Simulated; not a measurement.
# How fast states decay through TeSeO6

A new crystal, TeSeO6: structure, gap and complex bands. It is built by putting Se for part of the Te in the TeO3 structure of space group C2/m, with the volume rescaled by atomic radii. The parent structure comes from the Materials Project.

Calculated with an electronic-structure code; PBEsol DFT, plane waves, PAW files, in the first sound run; inputs show where later runs differ.

The structure was built from a prototype and need not be the compound's stable phase.

## (1) The structure

It takes space group C2 (No. 5, monoclinic). Conventional cell: a = 5.070 Å, b = 8.776 Å, c = 4.976 Å, α = 90.00°, β = 108.83°, γ = 90.00°. Nearest to Te lie 6 O at 1.91 Å and 3 Se at 2.92 to 2.93 Å. Nearest to Se lie 6 O at 1.91 Å and 3 Te at 2.92 to 2.93 Å. O has 1 Te at 1.91 Å and 1 Se at 1.91 Å nearest. O has 1 Se at 1.91 Å and 1 Te at 1.91 Å nearest. Nearest to O lie 1 Se at 1.91 Å and 1 Te at 1.91 Å. It derives from TeO3. Se for part of the Te in the TeO3 structure of space group C2/m. Farther neighbours and most contacts between anions are not listed.

## (2) Relaxing the new crystal

The substituted atoms don't fit the parent's cell, so cell and atoms relax together. A small smearing keeps the run stable in case the gap closes on the way.

Contents of input.yaml:

```yaml
crystal:
  lattice:
    - [2.5347953035, -4.3880010638, 0.0]
    - [2.5347953035, 4.3880010638, 0.0]
    - [-1.606444348, 0.0, 4.7095579338]
  atoms:
    - { symbol: Te, position: [0.16645115, 0.83354885, 0.0] }
    - { symbol: Se, position: [0.83354885, 0.16645115, 0.0] }
    - { symbol: O, position: [0.05030492, 0.42909057, 0.77584283] }
    - { symbol: O, position: [0.19125752, 0.19125752, 0.2256384] }
    - { symbol: O, position: [0.94969508, 0.57090943, 0.22415717] }
    - { symbol: O, position: [0.42909057, 0.05030492, 0.77584283] }
    - { symbol: O, position: [0.57090943, 0.94969508, 0.22415717] }
    - { symbol: O, position: [0.80874248, 0.80874248, 0.7743616] }
kpoints:
  mp_grid: { grid: [6, 6, 6] }
scf:
  occupations: { method: gaussian, width: 0.03 }
hamiltonian:
  xc: pbesol
output:
  forces: true
  stress: true
relax:
  f_tol: 0.02
  max_steps: 60
  cell: {}
```

The run is started by

```bash
dft run input.yaml --threads 2 --pin off --max-ram 4096MiB --backend cpu --events-out ev --progress --plain --runs-dir out
```

Numbers of over 12 decimals in the logs are rounded to 6 here.

Output:

```text
Engine: dft, aarch64-unknown-linux-gnu
Pseudopotentials: kind: paw
Pseudopotential: Te, paw, valence charge 16, recommended cutoff 420 eV (normal), Te.paw
Pseudopotential: Se, paw, valence charge 16, recommended cutoff 420 eV (normal), Se.paw
Pseudopotential: O, paw, valence charge 6, recommended cutoff 420 eV (normal), O.paw
Functional definition: PBEsol
  exchange = pbesol_x
  correlation = pbesol_c
Crystal: 8 atoms, lattice volume = 104.766 Å³
Basis set: ecut = 420 eV, 2055 PW (Γ), exchange–correlation on 72×72×72 points (8 copies of the dense FFT grid, shifted against one another)
Bands: 42, of which v1, the nominal top of the filled ones, is band 34 counted from 1 (33 counted from 0)
Symmetry: 2 space group operations
Space group: C2 (ITA 5), of the structure as read, at distance tolerance 4.7e-5 Å
k-points: 68 of 216 (time reversal used)
Non-local potential: Te, projectors of the file, l = 0: 2, l = 1: 2, l = 2: 2, l = 3: 2
Non-local potential: Se, projectors of the file, l = 0: 2, l = 1: 2, l = 2: 3, l = 3: 1
Non-local potential: O, projectors of the file, l = 0: 2, l = 1: 2, l = 2: 1
PAW form: soft (Blöchl's): semilocal exchange-correlation on the pseudo side does not see the compensation charge
PAW frozen core: Te, regenerated for the run's functional, and the local potential with it (the file was generated under x = pbe(κ = 0.804, μ = 0.219515), c = pbe(β = 0.066725))
PAW frozen core: Se, regenerated for the run's functional, and the local potential with it (the file was generated under x = pbe(κ = 0.804, μ = 0.219515), c = pbe(β = 0.066725))
PAW frozen core: O, regenerated for the run's functional, and the local potential with it (the file was generated under x = pbe(κ = 0.804, μ = 0.219515), c = pbe(β = 0.066725))
PAW one-centre angular grid: Te, 590 points (default); XC on 64 Gauss nodes
PAW one-centre angular grid: Se, 590 points (default); XC on 64 Gauss nodes
PAW one-centre angular grid: O, 110 points (default); XC on 64 Gauss nodes
Initial density: superposition of atomic densities (neutral atoms: chi_scale 0, normalization atom), corrected by the library's trained network
Initial wavefunctions: pseudopotential atomic-orbital guess
Functional: x = pbesol(κ = 0.804, μ = 0.123457), c = pbesol(β = 0.046)
SCF iter   1: F=—  HF=-15680.019252 eV  |F-HF|=—  |Δ(HF+E_count)|=         —  Δρ=9.59e-3  dr2=5.92e-2  ethr=1.77e-3  ⟨swp⟩=7.1  Hψ=13525  notcnv=0  defer=32
preconditioner: auto → Resta (q_TF=auto, 2.539 Å⁻¹)  ε∞=4.2  [insulator: Δε(μ)=1.364 eV  Ē_g=13.947 eV  σ=0.030 eV  W_gap=1.00  n_scr=26 (ndim 8)  ℏωp=25.1 eV  f_vac=0.176  D(μ)=0.00/eV (n_scr^D=0)  ε∞_Penn≈4.2]
SCF iter   2: F=—  HF=-15680.003602 eV  |F-HF|=—  |Δ(HF+E_count)|=   1.56e-2  Δρ=2.44e-3  dr2=2.86e-3  ethr=8.70e-5  ⟨swp⟩=2.3  Hψ=4664  notcnv=0  defer=204
SCF iter   3: F=—  HF=-15680.003721 eV  |F-HF|=—  |Δ(HF+E_count)|=   1.18e-4  Δρ=1.09e-3  dr2=5.88e-4  ethr=4.20e-6  ⟨swp⟩=2.0  Hψ=4150  notcnv=0  defer=204
SCF iter   4: F=—  HF=-15680.003874 eV  |F-HF|=—  |Δ(HF+E_count)|=   1.53e-4  Δρ=2.59e-4  dr2=6.03e-5  ethr=8.65e-7  ⟨swp⟩=3.0  Hψ=5310  notcnv=0  defer=204
SCF iter   5: F=—  HF=-15680.003904 eV  |F-HF|=—  |Δ(HF+E_count)|=   2.97e-5  Δρ=9.81e-5  dr2=1.04e-5  ethr=8.87e-8  ⟨swp⟩=2.0  Hψ=4915  notcnv=0  defer=204
SCF iter   6: F=—  HF=-15680.003908 eV  |F-HF|=—  |Δ(HF+E_count)|=   4.01e-6  Δρ=1.01e-4  dr2=9.86e-6  ethr=1.53e-8  ⟨swp⟩=2.0  Hψ=4067  notcnv=0  defer=204
SCF iter   7: F=—  HF=-15680.003907 eV  |F-HF|=—  |Δ(HF+E_count)|=   8.81e-7  Δρ=2.07e-5  dr2=4.35e-7  ethr=1.45e-8  ⟨swp⟩=2.0  Hψ=3487  notcnv=0  defer=204
SCF iter   8: F=-15680.003907 eV  HF=-15680.003907 eV  |F-HF|=5.34e-8  |Δ(HF+E_count)|=   5.22e-7  Δρ=8.74e-6  dr2=7.68e-8  ethr=1.47e-10  ⟨swp⟩=5.0  Hψ=10329  notcnv=0
SCF 1 converged in 8 iterations: F = -15680.003907 eV  dr2 = 7.68e-8
  greatest PAW one-centre occupation: 1.000 electrons in one spin orbital (limit 2), on the Se atom at site 1 (counted from 0), in its partial waves of l = 2
relax step   1: F+E_penalty+E_count = -15680.00390728 eV  Δ(F+E_penalty+E_count) = +0.000e0 eV  max|allowed force component| = 2.037e0 eV/Å  Δτ_max = 0.0000 Å  P = -0.186 GPa  Ω = 104.766 Å³  (8 SCF iters, dr2 threshold 1.00e-7 eV, accepted)
Crystal: 8 atoms, lattice volume = 104.267 Å³
Basis set: ecut = 420 eV, 2041 PW (Γ), exchange–correlation on 72×72×72 points (8 copies of the dense FFT grid, shifted against one another)
Initial density: handed on by an earlier stage of this run
Initial wavefunctions: those handed on with the density
iter 1 solved again at ethr=1.40e-4 eV; its pass at ethr=3.10e-3 eV (dr2=9.50e-2 eV) is discarded
SCF iter   1: F=—  HF=-15680.484890 eV  |F-HF|=—  |Δ(HF+E_count)|=         —  Δρ=1.78e-2  dr2=9.87e-2  ethr=1.40e-4  ⟨swp⟩=2.4  Hψ=16263  notcnv=0
preconditioner: auto → Resta (q_TF=auto, 2.541 Å⁻¹)  ε∞=4.2  [insulator: Δε(μ)=2.073 eV  Ē_g=14.009 eV  σ=0.030 eV  W_gap=1.00  n_scr=20 (ndim 8)  ℏωp=25.2 eV  f_vac=0.183  D(μ)=0.00/eV (n_scr^D=0)  ε∞_Penn≈4.2]
SCF iter   2: F=—  HF=-15680.467247 eV  |F-HF|=—  |Δ(HF+E_count)|=   1.76e-2  Δρ=8.33e-3  dr2=1.72e-2  ethr=1.40e-4  ⟨swp⟩=3.0  Hψ=5561  notcnv=0
SCF iter   3: F=—  HF=-15680.465989 eV  |F-HF|=—  |Δ(HF+E_count)|=   1.26e-3  Δρ=1.66e-3  dr2=1.48e-3  ethr=2.54e-5  ⟨swp⟩=2.0  Hψ=5700  notcnv=0
SCF iter   4: F=—  HF=-15680.465757 eV  |F-HF|=—  |Δ(HF+E_count)|=   2.32e-4  Δρ=5.01e-4  dr2=1.88e-4  ethr=2.18e-6  ⟨swp⟩=2.0  Hψ=4947  notcnv=0
SCF iter   5: F=—  HF=-15680.465781 eV  |F-HF|=—  |Δ(HF+E_count)|=   2.41e-5  Δρ=2.13e-4  dr2=4.73e-5  ethr=2.76e-7  ⟨swp⟩=2.0  Hψ=3800  notcnv=0
SCF iter   6: F=—  HF=-15680.465785 eV  |F-HF|=—  |Δ(HF+E_count)|=   3.35e-6  Δρ=1.35e-4  dr2=1.80e-5  ethr=6.96e-8  ⟨swp⟩=2.0  Hψ=3897  notcnv=0
SCF iter   7: F=—  HF=-15680.465787 eV  |F-HF|=—  |Δ(HF+E_count)|=   2.35e-6  Δρ=3.61e-5  dr2=1.77e-6  ethr=2.65e-8  ⟨swp⟩=2.2  Hψ=3580  notcnv=0
SCF iter   8: F=-15680.465789 eV  HF=-15680.465788 eV  |F-HF|=2.93e-7  |Δ(HF+E_count)|=   1.42e-6  Δρ=1.08e-5  dr2=2.15e-7  ethr=1.18e-9  ⟨swp⟩=5.0  Hψ=10408  notcnv=0
SCF 2 converged in 8 iterations: F = -15680.465789 eV  dr2 = 2.15e-7
relax step   2: F+E_penalty+E_count = -15680.46578858 eV  Δ(F+E_penalty+E_count) = -4.619e-1 eV  max|allowed force component| = 7.977e-1 eV/Å  Δτ_max = 0.0586 Å  P = -1.405 GPa  Ω = 104.267 Å³  energy of the carried Pulay correction = +2.347e-3 eV  (8 SCF iters, dr2 threshold 8.00e-7 eV, accepted)
Crystal: 8 atoms, lattice volume = 107.514 Å³
[...]
relax step  16: F+E_penalty+E_count = -15680.63398147 eV  Δ(F+E_penalty+E_count) = +9.708e-4 eV  max|allowed force component| = 2.489e-3 eV/Å  Δτ_max = 0.0017 Å  P = +0.008 GPa  Ω = 111.874 Å³  energy of the carried Pulay correction = -5.655e-3 eV  (10 SCF iters, accepted)
relax step  17: F+E_penalty+E_count = -15680.64016301 eV  Δ(F+E_penalty+E_count) = -6.182e-3 eV  max|allowed force component| = 2.360e-3 eV/Å  Δτ_max = 0.0000 Å  P = +0.030 GPa  Ω = 111.874 Å³  stress off target by 1.12e-1 GPa  SCF on the basis re-selected at this cell (its energy is not comparable with the rows above)  (7 SCF iters)
relax step  18: F+E_penalty+E_count = -15680.63750806 eV  Δ(F+E_penalty+E_count) = +2.655e-3 eV  max|allowed force component| = 1.370e-3 eV/Å  Δτ_max = 0.0059 Å  P = +0.007 GPa  Ω = 112.512 Å³  energy of the carried Pulay correction = -2.960e-3 eV  (7 SCF iters, dr2 threshold 3.11e-8 eV, accepted)
relax step  19: F+E_penalty+E_count = -15680.63623894 eV  Δ(F+E_penalty+E_count) = +1.269e-3 eV  max|allowed force component| = 1.059e-3 eV/Å  Δτ_max = 0.0026 Å  P = +0.001 GPa  Ω = 112.784 Å³  energy of the carried Pulay correction = -4.259e-3 eV  (9 SCF iters, accepted)
relax step  20: F+E_penalty+E_count = -15680.64073722 eV  Δ(F+E_penalty+E_count) = -4.498e-3 eV  max|allowed force component| = 9.671e-4 eV/Å  Δτ_max = 0.0000 Å  P = +0.017 GPa  Ω = 112.784 Å³  stress off target by 7.82e-2 GPa  SCF on the basis re-selected at this cell (its energy is not comparable with the rows above)  (7 SCF iters)
relax step  21: F+E_penalty+E_count = -15680.63818911 eV  Δ(F+E_penalty+E_count) = +2.548e-3 eV  max|allowed force component| = 3.372e-3 eV/Å  Δτ_max = 0.0056 Å  P = +0.010 GPa  Ω = 113.372 Å³  energy of the carried Pulay correction = -2.710e-3 eV  (7 SCF iters, dr2 threshold 1.53e-8 eV, accepted)
relax step  22: F+E_penalty+E_count = -15680.64109017 eV  Δ(F+E_penalty+E_count) = -2.901e-3 eV  max|allowed force component| = 3.413e-3 eV/Å  Δτ_max = 0.0000 Å  P = +0.020 GPa  Ω = 113.372 Å³  stress off target by 6.39e-2 GPa  SCF on the basis re-selected at this cell (its energy is not comparable with the rows above)  (7 SCF iters)
relax step  23: F+E_penalty+E_count = -15680.63899928 eV  Δ(F+E_penalty+E_count) = +2.091e-3 eV  max|allowed force component| = 5.170e-3 eV/Å  Δτ_max = 0.0046 Å  P = -0.019 GPa  Ω = 113.851 Å³  energy of the carried Pulay correction = -2.144e-3 eV  (7 SCF iters, dr2 threshold 1.02e-8 eV, accepted)
relax step  24: F+E_penalty+E_count = -15680.64118170 eV  Δ(F+E_penalty+E_count) = -2.182e-3 eV  max|allowed force component| = 5.136e-3 eV/Å  Δτ_max = 0.0000 Å  P = +0.014 GPa  Ω = 113.851 Å³  stress off target by 5.15e-2 GPa  SCF on the basis re-selected at this cell (its energy is not comparable with the rows above)  (6 SCF iters)
relax step  25: F+E_penalty+E_count = -15680.64052616 eV  Δ(F+E_penalty+E_count) = +6.555e-4 eV  max|allowed force component| = 1.045e-3 eV/Å  Δτ_max = 0.0017 Å  P = +0.003 GPa  Ω = 114.005 Å³  energy of the carried Pulay correction = -6.908e-4 eV  (6 SCF iters, dr2 threshold 6.63e-9 eV, accepted)
relax step  26: F+E_penalty+E_count = -15680.63971230 eV  Δ(F+E_penalty+E_count) = +8.139e-4 eV  max|allowed force component| = 4.792e-3 eV/Å  Δτ_max = 0.0018 Å  P = -0.006 GPa  Ω = 114.188 Å³  energy of the carried Pulay correction = -1.515e-3 eV  (9 SCF iters, accepted)
iter 1 solved again at ethr=4.30e-7 eV; its pass at ethr=3.10e-3 eV (dr2=2.92e-4 eV) is discarded
SCF iter   1: F=—  HF=-15680.640489 eV  |F-HF|=—  |Δ(HF+E_count)|=         —  Δρ=1.32e-4  dr2=5.63e-7  ethr=4.30e-7  ⟨swp⟩=4.2  Hψ=21967  notcnv=0
preconditioner: auto → Resta (q_TF=auto, 2.502 Å⁻¹)  ε∞=3.8  [insulator: Δε(μ)=2.353 eV  Ē_g=14.269 eV  σ=0.030 eV  W_gap=1.00  n_scr=26 (ndim 8)  ℏωp=24.1 eV  f_vac=0.260  D(μ)=0.00/eV (n_scr^D=0)  ε∞_Penn≈3.8]
SCF iter   2: F=—  HF=-15680.641002 eV  |F-HF|=—  |Δ(HF+E_count)|=   5.14e-4  Δρ=6.67e-5  dr2=1.39e-7  ethr=8.28e-10  ⟨swp⟩=2.3  Hψ=4686  notcnv=0
SCF iter   3: F=—  HF=-15680.641174 eV  |F-HF|=—  |Δ(HF+E_count)|=   1.71e-4  Δρ=9.29e-6  dr2=1.24e-8  ethr=2.05e-10  ⟨swp⟩=2.2  Hψ=4465  notcnv=0
SCF iter   4: F=—  HF=-15680.641176 eV  |F-HF|=—  |Δ(HF+E_count)|=   2.83e-6  Δρ=5.84e-7  dr2=2.80e-10  ethr=1.83e-11  ⟨swp⟩=2.0  Hψ=4282  notcnv=0
SCF iter   5: F=—  HF=-15680.641176 eV  |F-HF|=—  |Δ(HF+E_count)|=   2.10e-9  Δρ=2.84e-7  dr2=9.96e-11  ethr=1.00e-12  ⟨swp⟩=5.0  Hψ=10487  notcnv=0
SCF iter   6: F=-15680.641176 eV  HF=-15680.641176 eV  |F-HF|=1.46e-11  |Δ(HF+E_count)|=  1.53e-10  Δρ=2.07e-7  dr2=4.89e-11  ethr=1.00e-12  ⟨swp⟩=5.0  Hψ=9968  notcnv=0
SCF 27 converged in 6 iterations: F = -15680.641176 eV  dr2 = 4.89e-11
relax step  27: F+E_penalty+E_count = -15680.64117647 eV  Δ(F+E_penalty+E_count) = -1.464e-3 eV  max|allowed force component| = 4.731e-3 eV/Å  Δτ_max = 0.0000 Å  P = +0.005 GPa  Ω = 114.188 Å³  stress off target by 3.55e-2 GPa  SCF on the basis re-selected at this cell (its energy is not comparable with the rows above)  (6 SCF iters)
basis re-selected at this cell: Δ(F+E_penalty+E_count) = -1.464e-3 eV, ΔP = +0.011 GPa vs the last step (what re-selecting the basis moved, of the pressure what is left beyond the Pulay correction that the steps carried, after the strain that the cell walked since its last selection, with what the two solves' SCF thresholds leave and, on support functions, any second-order correction that the steps lacked; it is no m [...]
SCF converged after 6 iterations
Free energy (F): -15680.641176 eV
Harris-Foulkes:  -15680.641176 eV  (|F-HF|=1.46e-11)
Internal energy: -15680.641176 eV  (E = F + TS)
E sigma→0 (E₀):  -15680.641176 eV
Fermi energy:    4.718638 eV
--- Per-component energies (eV) ---
  E_band       = -962.549957
  E_kinetic    = 1348.415562
  E_local      = -8508.616590  (includes V_loc(G=0)·N_el)
  E_nonlocal   = -596.386362
  E_hartree    = 3976.120261
  E_xc         = -660.131923
  E_vxc        = -759.072178  (∫ρ·V_xc dr)
  E_paw        = -7379.699316  (= ΣΔE_a)
  E_vpaw       = -399.144374  (= ΣTr[D̂ρ^β])
  E_aug_tail   = 0.013223  (compensation charges beyond the density's cutoff)
  E_ewald      = -3861.951024
  E_core_change = 1.594993  (= ΣΔE_core)
  E_smearing   = -0.000000  (= −TS)
  E_closure    = -0.000000  (closes the sum)
  Σ components = -15680.641176   (vs F -15680.641176, Δ=0.00e0)
--- Forces (eV/Å), atoms counted from 1 ---
  atom   1  Te    -0.00000000     0.00154545     0.00000000
  atom   2  Se     0.00000000    -0.00473075    -0.00000000
  atom   3  O      0.00024818     0.00049552     0.00027815
  atom   4  O      0.00054470     0.00125544     0.00181769
  atom   5  O      0.00026055    -0.00015910     0.00024350
  atom   6  O     -0.00026055    -0.00015910    -0.00024350
  atom   7  O     -0.00024818     0.00049552    -0.00027815
  atom   8  O     -0.00054470     0.00125544    -0.00181769
  max |Σ_I F_I| component: 1.58e-6 eV/Å
--- Stress (GPa, compression-positive) ---
       -0.000980       0.000000      -0.005668
        0.000000      -0.018878      -0.000000
       -0.005668      -0.000000       0.034666
  P = ⅓ Tr σ = 0.0049 GPa (0.049 kbar)
--- Relaxed structure (19 steps of the walk, 18 accepted, 8 SCFs on fresh bases) ---
  F+E_penalty+E_count = -15680.64117647 eV   max|allowed force component| = 4.731e-3 eV/Å   (the final SCF, on the basis selected at the relaxed cell)
  cell:  # Å, volume = 114.1879 Å³
    - [2.493406, -4.318577, -0.031455]
    - [2.493406, 4.318577, -0.031455]
    - [-1.638656, 0.0, 5.322875]
  atoms:
    - { symbol: Te, position: [0.166617, 0.833383, -8.673617379884035e-19] }
    - { symbol: Se, position: [0.833421, 0.166579, -8.673617379884035e-19] }
    - { symbol: O, position: [0.044240, 0.411068, 0.799582] }
    - { symbol: O, position: [0.181483, 0.201820, 0.200690] }
    - { symbol: O, position: [0.935466, 0.548339, 0.200853] }
    - { symbol: O, position: [0.451661, 0.064534, 0.799147] }
    - { symbol: O, position: [0.588932, 0.955760, 0.200418] }
    - { symbol: O, position: [0.798180, 0.818517, 0.799310] }
```

The job ended after 5.8 min (2 threads of Arm Neoverse V2, shared host; peak memory 0.54 GiB).

The steps of the relaxation (22 of 27):

| step | energy less that of the first step (eV) | largest force component (eV/Å) | pressure (GPa) | volume (Å³) |
| --- | --- | --- | --- | --- |
| 1 | 0.0000 | 2.0367 | -0.19 | 104.77 |
| 2 | -0.4619 | 0.7977 | -1.41 | 104.27 |
| 3 | -0.5964 | 0.0599 | -0.81 | 107.51 |
| 5 | -0.6077 | 0.0059 | -0.01 | 105.87 |
| 6* | -0.6227 | 0.0066 | 0.18 | 105.87 |
| 7 | -0.6202 | 0.0105 | 0.17 | 107.40 |
| 8 | -0.6141 | 0.0065 | 0.03 | 108.75 |
| 10* | -0.6322 | 0.0022 | 0.08 | 108.82 |
| 11 | -0.6290 | 0.0012 | 0.06 | 109.81 |
| 12 | -0.6249 | 0.0037 | 0.01 | 110.69 |
| 13* | -0.6350 | 0.0036 | 0.05 | 110.69 |
| 15 | -0.6301 | 0.0215 | 0.06 | 111.85 |
| 16 | -0.6301 | 0.0025 | 0.01 | 111.87 |
| 17* | -0.6363 | 0.0024 | 0.03 | 111.87 |
| 18 | -0.6336 | 0.0014 | 0.01 | 112.51 |
| 20* | -0.6368 | 0.0010 | 0.02 | 112.78 |
| 21 | -0.6343 | 0.0034 | 0.01 | 113.37 |
| 22* | -0.6372 | 0.0034 | 0.02 | 113.37 |
| 23 | -0.6351 | 0.0052 | -0.02 | 113.85 |
| 25 | -0.6366 | 0.0010 | 0.00 | 114.00 |
| 26 | -0.6358 | 0.0048 | -0.01 | 114.19 |
| 27* | -0.6373 | 0.0047 | 0.00 | 114.19 |

Relaxation steps marked * repeat the geometry before them on a plane-wave basis chosen anew for their cell, so energy and pressure can jump there. Other such steps can lie between the rows shown. Relaxation step 15 was tried and not accepted.

The run keeps the 2 symmetry operations that it works with, so distortions that break them were not tested.

| cell as run | before | after | change |
| --- | --- | --- | --- |
| a (Å) | 5.068 | 4.987 | -1.6 % |
| b (Å) | 5.068 | 4.987 | -1.6 % |
| c (Å) | 4.976 | 5.569 | +11.9 % |
| α (°) | 99.29 | 98.81 | -0.5 % |
| β (°) | 99.29 | 98.81 | -0.5 % |
| γ (°) | 119.97 | 119.99 | +0.0 % |
| volume (Å³/atom) | 13.10 | 14.27 | +9.0 % |

The atoms that moved most (Å, as changes of fractional coordinates times the final cell):

| atom | dx | dy | dz | length |
| --- | --- | --- | --- | --- |
| O7 | 0.099 | -0.052 | -0.127 | 0.169 |
| O3 | -0.099 | -0.052 | 0.127 | 0.169 |
| O4 | 0.043 | 0.088 | -0.133 | 0.165 |
| O8 | -0.043 | 0.088 | 0.133 | 0.165 |
| O6 | 0.054 | -0.036 | 0.123 | 0.139 |
| O5 | -0.054 | -0.036 | -0.123 | 0.139 |

This step gave:

```
free energy  : -15680.6412 eV
Fermi energy : 4.719 eV
pressure     : 0.004936 GPa
```

The largest force component on a free atom ends at 0.0047 eV/Å.

(Part 1 of 4 ends here.)

[Logs are printed without paths, hosts, clocks, repeated set-up lines and the standing remarks that a program may print on its own settings, such as how far it seeks lower states.]

[Hosts, paths, dates, database ids (printed as entryN), source tags and the programs' standing remarks are cut or masked in the printed files.]

[New means built here by substitution; the compound itself may be known and measured.]
